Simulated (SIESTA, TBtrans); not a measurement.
# two Cu(111) faces with their outer planes 2.6 Å apart: electron transport, first of a series, part 3 of 4

Aim: the trend of the conductance over a series that starts from two Cu(111) faces with their outer planes 2.6 Å apart. The current runs along the third cell vector; the first and last atoms are layers of the leads.

SIESTA 5.4.2 and TBtrans 5.4.2; PBE, numerical atomic orbitals (DZP), PseudoDojo norm-conserving files converted to PSML; Green functions with half-infinite leads (the session's first sound run).

So far, transmission at the Fermi level: step 4 (T(E) at 0 V, case gap 2.6 Å) 0.705; step 6 (another cell, case gap 3.1 Å) 0.489. Also open channels of the lead: step 4 0.802; step 6 0.802.

In doubt: a PseudoDojo file used here is known to give poor structures and forces, which bears on pressures, cells, forces and phonons.

### 8. Transmission at zero bias, case gap 3.6 Å

This step: PBE, numerical atomic orbitals (DZP), PseudoDojo norm-conserving files converted to PSML; Hamiltonian of the periodic cell between leads' self-energies (TBtrans 5.4.2).

Input file TBT.fdf:

```
TS.Voltage 0 eV
TBT.HS DEV.TSHS
%block TBT.k
  20 0 0 0.0
  0 20 0 0.0
  0 0 1 0.0
%endblock TBT.k
%block TBT.Contour.line
  from -1.02 eV to 1.02 eV
  delta 0.04 eV
  method mid-rule
%endblock TBT.Contour.line
TBT.T.Bulk true
TBT.DOS.Gf true
TBT.T.Eig 0
TBT.Elecs.Eta 0.0001 eV
%include DEV.fdf
```

Started as:

```console
$ OMP_NUM_THREADS=1 mpirun -n 4 tbtrans TBT.fdf > s2.tbt0.out
```

The log of the run:

```text
[set-up: chosen lines alone; mixer, timer, moment and ruler lines and repeats of a warning are left out throughout]
                           *  WELCOME TO TBtrans  *
reinit: Reading from file TBT.fdf
reinit: System Label: DEV
tbt: Number of transport k-points = 202
tbt: Electronic temperature (reference)             =  300.0000 K
tbt: No applied bias
tbt:           >> Electrodes <<
tbt: >> Left
tbt:   Chemical shift                               =    0.000000 eV
tbt:   Electronic temperature                       =  300.000000 K
[...]
tbt:   Chemical shift                               =    0.000000 eV
tbt:   Electronic temperature                       =  300.000000 K
tbt:   Electrode self-energy imaginary Eta          =  0.1000E-03 eV
ts:              >> TBtrans contour <<
 Left principal cell is perfect!
 Right principal cell is perfect!
Region (6): [A]-device
  [ 4 -- 9 ]
  [ 1 -- 3 ]
  [ 4 -- 6 ]
  [ 10 -- 12 ]
  [ 7 -- 9 ]
Region (4): [TRI] device region
tbt: [memory] sum of electrode and sparse: 3.907 MB
tbt: Estimated file size of DEV.TBT.nc: 9.089 MB
[...]
Currents (ensure entire Fermi function window):
Left -> Right, V [V] / I [A]:  0.00000     V /  0.00000     A
Left -> Right, V [V] / P [W]:  0.00000     V /  0.00000     W
```

It took 50 s on 4 MPI ranks of Intel Xeon Platinum 8488C (Sapphire Rapids), shared host; peak memory 0.27 GiB.

One spin. Transmission against energy, zero at the Fermi level:

```
energy (eV)  transmission
     -1.000         0.233
     -0.920         0.238
     -0.800         0.247
     -0.720         0.254
     -0.600         0.259
     -0.520         0.257
     -0.440         0.265
     -0.320         0.275
     -0.240         0.282
     -0.160         0.287
     -0.040         0.287
      0.000         0.290
      0.040         0.292
      0.160         0.293
      0.240         0.300
      0.320         0.307
      0.440         0.316
      0.520         0.319
      0.600         0.315
      0.720         0.316
      0.800         0.323
      0.920         0.326
      1.000         0.333
```

The conductance is 0.290 G0, 0.41 times that of the case gap 2.6 Å. Per area that is a resistance of 0.00256 Ω µm², or 1.63 fΩ m² once the contact resistance of the lead's 0.8022 channels (thermal mean) is taken off.

### 9. The junction at zero bias, case gap 4.1 Å

This step: PBE, numerical atomic orbitals (DZP), PseudoDojo norm-conserving files converted to PSML; periodic run of the junction (SIESTA 5.4.2).

Changed here: gap 4.1 Å.

Input file DEV.fdf:

```
SystemLabel DEV
NumberOfAtoms 12
NumberOfSpecies 1
%block ChemicalSpeciesLabel
  1 29 Cu
%endblock ChemicalSpeciesLabel
LatticeConstant 1.0 Ang
%block LatticeVectors
  2.573869 0.000000 0.000000
  1.286934 2.229036 0.000000
  0.000000 0.000000 27.217105
%endblock LatticeVectors
AtomicCoordinatesFormat Ang
%block AtomicCoordinatesAndAtomicSpecies
  0.000000 0.000000 1.050777 1
  1.286934 0.743012 3.152332 1
  2.573869 1.486024 5.253887 1
  0.000000 0.000000 7.355442 1
  1.286934 0.743012 9.456997 1
  2.573869 1.486024 11.558552 1
  0.000000 0.000000 15.658552 1
  1.286934 0.743012 17.760107 1
  2.573869 1.486024 19.861662 1
  0.000000 0.000000 21.963217 1
  1.286934 0.743012 24.064772 1
  2.573869 1.486024 26.166327 1
%endblock AtomicCoordinatesAndAtomicSpecies
XC.Functional GGA
XC.Authors PBE
PAO.BasisSize DZP
PAO.EnergyShift 0.01 Ry
PAO.SplitNorm 0.15
Mesh.Cutoff 300 Ry
ElectronicTemperature 300 K
Spin non-polarized
MaxSCFIterations 200
SCF.MustConverge true
SCF.DM.Tolerance 0.0001
SCF.H.Tolerance 0.001 eV
SCF.Mixer.Method Pulay
SCF.Mixer.Weight 0.05
SCF.Mixer.History 10
WriteMullikenPop 1
%block kgrid.MonkhorstPack
  10 0 0 0.0
  0 10 0 0.0
  0 0 2 0.0
%endblock kgrid.MonkhorstPack
%block TS.Elecs
  Left
  Right
%endblock TS.Elecs
%block TS.Elec.Left
  HS ELEC.TSHS
  DM-init bulk
  chemical-potential Left
  semi-inf-direction -A3
  electrode-position 1
  bulk true
  Eta 0.0001 eV
  Out-of-core true
  tbt.Out-of-core false
%endblock TS.Elec.Left
%block TS.Elec.Right
  HS ELEC.TSHS
  DM-init bulk
  chemical-potential Right
  semi-inf-direction +A3
  electrode-position end -1
  bulk true
  Eta 0.0001 eV
  Out-of-core true
  tbt.Out-of-core false
%endblock TS.Elec.Right
%block TS.ChemPots
  Left
  Right
%endblock TS.ChemPots
%block TS.ChemPot.Left
  mu V/2
  contour.eq
    begin
      C-Left
      T-Left
    end
%endblock TS.ChemPot.Left
%block TS.Contour.C-Left
  part circle
  from -130.0 eV + V/2 to -10 kT + V/2
  points 40
  method g-legendre
%endblock TS.Contour.C-Left
%block TS.Contour.T-Left
  part tail
  from prev to inf
  points 10
  method g-fermi
%endblock TS.Contour.T-Left
%block TS.ChemPot.Right
  mu -V/2
  contour.eq
    begin
      C-Right
      T-Right
    end
%endblock TS.ChemPot.Right
%block TS.Contour.C-Right
  part circle
  from -130.0 eV - V/2 to -10 kT - V/2
  points 40
  method g-legendre
%endblock TS.Contour.C-Right
%block TS.Contour.T-Right
  part tail
  from prev to inf
  points 10
  method g-fermi
%endblock TS.Contour.T-Right
TS.Elecs.Neglect.Principal true
TS.Contours.Eq.Pole 2.5 eV
%block TS.Contours.nEq
  neq
%endblock TS.Contours.nEq
%block TS.Contour.nEq.neq
  part line
  from -|V|/2 - 5 kT to |V|/2 + 5 kT
  delta 0.02 eV
  method mid-rule
%endblock TS.Contour.nEq.neq
Diag.ParallelOverK true
SaveElectrostaticPotential true
DM.UseSaveDM true
SolutionMethod diagon
TS.HS.Save true
```

Started as:

```console
$ OMP_NUM_THREADS=1 mpirun -n 4 siesta DEV.fdf > s3.scf0.out
```

The log of the run:

```text
[...]
initatomlists: Number of atoms, orbitals, and projectors:     12   228   216
siesta: k-grid: Number of k-points = 116
Attempting to read DM from file... Failed...
InitMesh: MESH = 24 x 24 x 288 = 165888
[...]
iscf     Eharris(eV)        E_KS(eV)     FreeEng(eV)     dDmax    Ef(eV) dHmax(eV)
[...]
scf:   25   -61898.749499   -61898.749493   -61898.758840  0.000287 -1.239502  0.001129
   scf:   26   -61898.749494   -61898.749494   -61898.758840  0.000020 -1.239477  0.001122
   scf:   27   -61898.749494   -61898.749494   -61898.758840  0.000055 -1.239632  0.001021
   scf:   28   -61898.749494   -61898.749494   -61898.758840  0.000017 -1.239694  0.000884
[...]
SCF Convergence by DM+H criterion
max |DM_out - DM_in|         :     0.0000168498
max |H_out - H_in|      (eV) :     0.0008837759
SCF cycle converged after 28 iterations
siesta:         Total =  -61898.749494
siesta:         Fermi =      -1.239694
Job completed
```

Wall time 38 s (4 MPI ranks); peak memory 0.79 GiB.

Counted from each run's Fermi level, the end layer's on-site energies lie 0.0083 eV from those of the bulk electrode, a small step on average.

### 10. T(E) at 0 V, case gap 4.1 Å

This step: PBE, numerical atomic orbitals (DZP), PseudoDojo norm-conserving files converted to PSML; Hamiltonian of the periodic cell between leads' self-energies (TBtrans 5.4.2).

TBT.fdf is that of step 8.

Started as:

```console
$ OMP_NUM_THREADS=1 mpirun -n 4 tbtrans TBT.fdf > s3.tbt0.out
```

The log of the run:

```text
[set-up: chosen lines alone; mixer, timer, moment and ruler lines and repeats of a warning are left out throughout]
                           *  WELCOME TO TBtrans  *
reinit: Reading from file TBT.fdf
reinit: System Label: DEV
tbt: Number of transport k-points = 202
tbt: Electronic temperature (reference)             =  300.0000 K
tbt: No applied bias
tbt:           >> Electrodes <<
tbt: >> Left
tbt:   Chemical shift                               =    0.000000 eV
tbt:   Electronic temperature                       =  300.000000 K
[...]
tbt:   Chemical shift                               =    0.000000 eV
tbt:   Electronic temperature                       =  300.000000 K
tbt:   Electrode self-energy imaginary Eta          =  0.1000E-03 eV
ts:              >> TBtrans contour <<
 Left principal cell is perfect!
 Right principal cell is perfect!
Region (6): [A]-device
  [ 4 -- 9 ]
  [ 1 -- 3 ]
  [ 4 -- 6 ]
  [ 10 -- 12 ]
  [ 7 -- 9 ]
Region (4): [TRI] device region
tbt: [memory] sum of electrode and sparse: 3.867 MB
tbt: Estimated file size of DEV.TBT.nc: 9.089 MB
[...]
Currents (ensure entire Fermi function window):
Left -> Right, V [V] / I [A]:  0.00000     V /  0.00000     A
Left -> Right, V [V] / P [W]:  0.00000     V /  0.00000     W
```

The job ended after 50 s (4 MPI ranks; peak memory 0.26 GiB).

One spin. The transmission by energy, zero at the Fermi level:

```
energy (eV)  transmission
     -1.000         0.120
     -0.960         0.121
     -0.880         0.126
     -0.840         0.129
     -0.800         0.132
     -0.720         0.138
     -0.680         0.142
     -0.640         0.145
     -0.600         0.147
     -0.560         0.141
     -0.520         0.138
     -0.440         0.145
     -0.400         0.148
     -0.360         0.151
     -0.280         0.158
     -0.240         0.162
     -0.200         0.165
     -0.120         0.170
     -0.080         0.168
     -0.040         0.164
      0.000         0.167
      0.040         0.170
      0.080         0.171
      0.120         0.168
      0.200         0.170
      0.240         0.174
      0.280         0.177
      0.360         0.185
      0.400         0.188
      0.440         0.191
      0.520         0.196
      0.560         0.196
      0.640         0.180
      0.680         0.183
      0.720         0.187
      0.800         0.193
      0.840         0.196
      0.880         0.196
      0.960         0.196
      1.000         0.200
```

The conductance is 0.167 G0, 0.24 times that of the case gap 2.6 Å. Per area that is a resistance of 0.00442 Ω µm², or 3.50 fΩ m² once the contact resistance of the lead's 0.8022 channels (thermal mean) is taken off.

### 11. Self-consistent junction, 0 V, case gap 4.6 Å

This step: PBE, numerical atomic orbitals (DZP), PseudoDojo norm-conserving files converted to PSML; periodic run of the junction (SIESTA 5.4.2).

Changed here: gap 4.6 Å.

Changes to DEV.fdf since step 9:

```diff
@@ -10,3 +10,3 @@
   1.286934 2.229036 0.000000
-  0.000000 0.000000 27.217105
+  0.000000 0.000000 27.717105
 %endblock LatticeVectors
@@ -20,8 +20,8 @@
   2.573869 1.486024 11.558552 1
-  0.000000 0.000000 15.658552 1
-  1.286934 0.743012 17.760107 1
-  2.573869 1.486024 19.861662 1
-  0.000000 0.000000 21.963217 1
-  1.286934 0.743012 24.064772 1
-  2.573869 1.486024 26.166327 1
+  0.000000 0.000000 16.158552 1
+  1.286934 0.743012 18.260107 1
+  2.573869 1.486024 20.361662 1
+  0.000000 0.000000 22.463217 1
+  1.286934 0.743012 24.564772 1
+  2.573869 1.486024 26.666327 1
 %endblock AtomicCoordinatesAndAtomicSpecies
```

Started as:

```console
$ OMP_NUM_THREADS=1 mpirun -n 4 siesta DEV.fdf > s4.scf0.out
```

The log of the run:

```text
[...]
initatomlists: Number of atoms, orbitals, and projectors:     12   228   216
siesta: k-grid: Number of k-points = 116
Attempting to read DM from file... Failed...
InitMesh: MESH = 24 x 24 x 300 = 172800
[...]
iscf     Eharris(eV)        E_KS(eV)     FreeEng(eV)     dDmax    Ef(eV) dHmax(eV)
[...]
scf:   24   -61898.650453   -61898.650453   -61898.659700  0.000359 -1.305620  0.001851
   scf:   25   -61898.650453   -61898.650453   -61898.659700  0.000024 -1.305657  0.001357
   scf:   26   -61898.650454   -61898.650453   -61898.659701  0.000178 -1.305321  0.001786
   scf:   27   -61898.650455   -61898.650454   -61898.659701  0.000026 -1.305399  0.000847
[...]
SCF Convergence by DM+H criterion
max |DM_out - DM_in|         :     0.0000262516
max |H_out - H_in|      (eV) :     0.0008472639
SCF cycle converged after 27 iterations
siesta:         Total =  -61898.650454
siesta:         Fermi =      -1.305399
Job completed
```

Run time: 37 s. Hardware: 4 MPI ranks; peak memory 0.8 GiB.

Counted from each run's Fermi level, the end layer's on-site energies lie 0.0077 eV from those of the bulk electrode, a small step on average.

### 12. Transmission at zero bias, case gap 4.6 Å

This step: PBE, numerical atomic orbitals (DZP), PseudoDojo norm-conserving files converted to PSML; Hamiltonian of the periodic cell between leads' self-energies (TBtrans 5.4.2).

TBT.fdf is that of step 10.

Started as:

```console
$ OMP_NUM_THREADS=1 mpirun -n 4 tbtrans TBT.fdf > s4.tbt0.out
```

The log of the run:

```text
[set-up: chosen lines alone; mixer, timer, moment and ruler lines and repeats of a warning are left out throughout]
                           *  WELCOME TO TBtrans  *
reinit: Reading from file TBT.fdf
reinit: System Label: DEV
tbt: Number of transport k-points = 202
tbt: Electronic temperature (reference)             =  300.0000 K
tbt: No applied bias
tbt:           >> Electrodes <<
tbt: >> Left
tbt:   Chemical shift                               =    0.000000 eV
tbt:   Electronic temperature                       =  300.000000 K
[...]
tbt:   Chemical shift                               =    0.000000 eV
tbt:   Electronic temperature                       =  300.000000 K
tbt:   Electrode self-energy imaginary Eta          =  0.1000E-03 eV
ts:              >> TBtrans contour <<
 Left principal cell is perfect!
 Right principal cell is perfect!
Region (6): [A]-device
  [ 4 -- 9 ]
  [ 1 -- 3 ]
  [ 4 -- 6 ]
  [ 10 -- 12 ]
  [ 7 -- 9 ]
Region (3): [TRI] device region
tbt: [memory] sum of electrode and sparse: 3.843 MB
tbt: Estimated file size of DEV.TBT.nc: 9.089 MB
[...]
Currents (ensure entire Fermi function window):
Left -> Right, V [V] / I [A]:  0.00000     V /  0.00000     A
Left -> Right, V [V] / P [W]:  0.00000     V /  0.00000     W
```

The job ended after 51 s (4 MPI ranks; peak memory 0.21 GiB).

One spin. Table of transmission by energy, zero at the Fermi level:

energy (eV), transmission and a bar from the least value:
```
   -1.000      0.045 
   -0.920      0.047 #
   -0.800      0.052 ###
   -0.720      0.055 ####
   -0.600      0.058 ######
   -0.520      0.059 ######
   -0.440      0.060 #######
   -0.320      0.066 ##########
   -0.240      0.071 ############
   -0.160      0.076 ##############
   -0.080      0.080 ################
   -0.040      0.074 #############
    0.000      0.076 ##############
    0.040      0.079 ###############
    0.120      0.084 ##################
    0.160      0.074 #############
    0.240      0.080 ################
    0.320      0.085 ##################
    0.440      0.095 #######################
    0.520      0.103 ##########################
    0.600      0.112 ##############################
    0.720      0.091 #####################
    0.800      0.098 ########################
    0.880      0.104 ###########################
    0.920      0.102 ##########################
    1.000      0.099 ########################
```

The conductance is 0.0771 G0, 0.11 times that of the case gap 2.6 Å. Per area that is a resistance of 0.00960 Ω µm², or 8.68 fΩ m² once the contact resistance of the lead's 0.8022 channels (thermal mean) is taken off.

(Continued in part 4 of 4.)

[Logs are printed without paths, hosts, clocks, repeated set-up lines and the standing remarks that a program may print on its own settings, such as how far it seeks lower states.]

[Hosts, paths, dates, database ids (printed as entryN), source tags and the programs' standing remarks are cut or masked in the printed files.]

[The hand estimate by Mott's formula is printed only where it lies within 25 % of the full integral.]
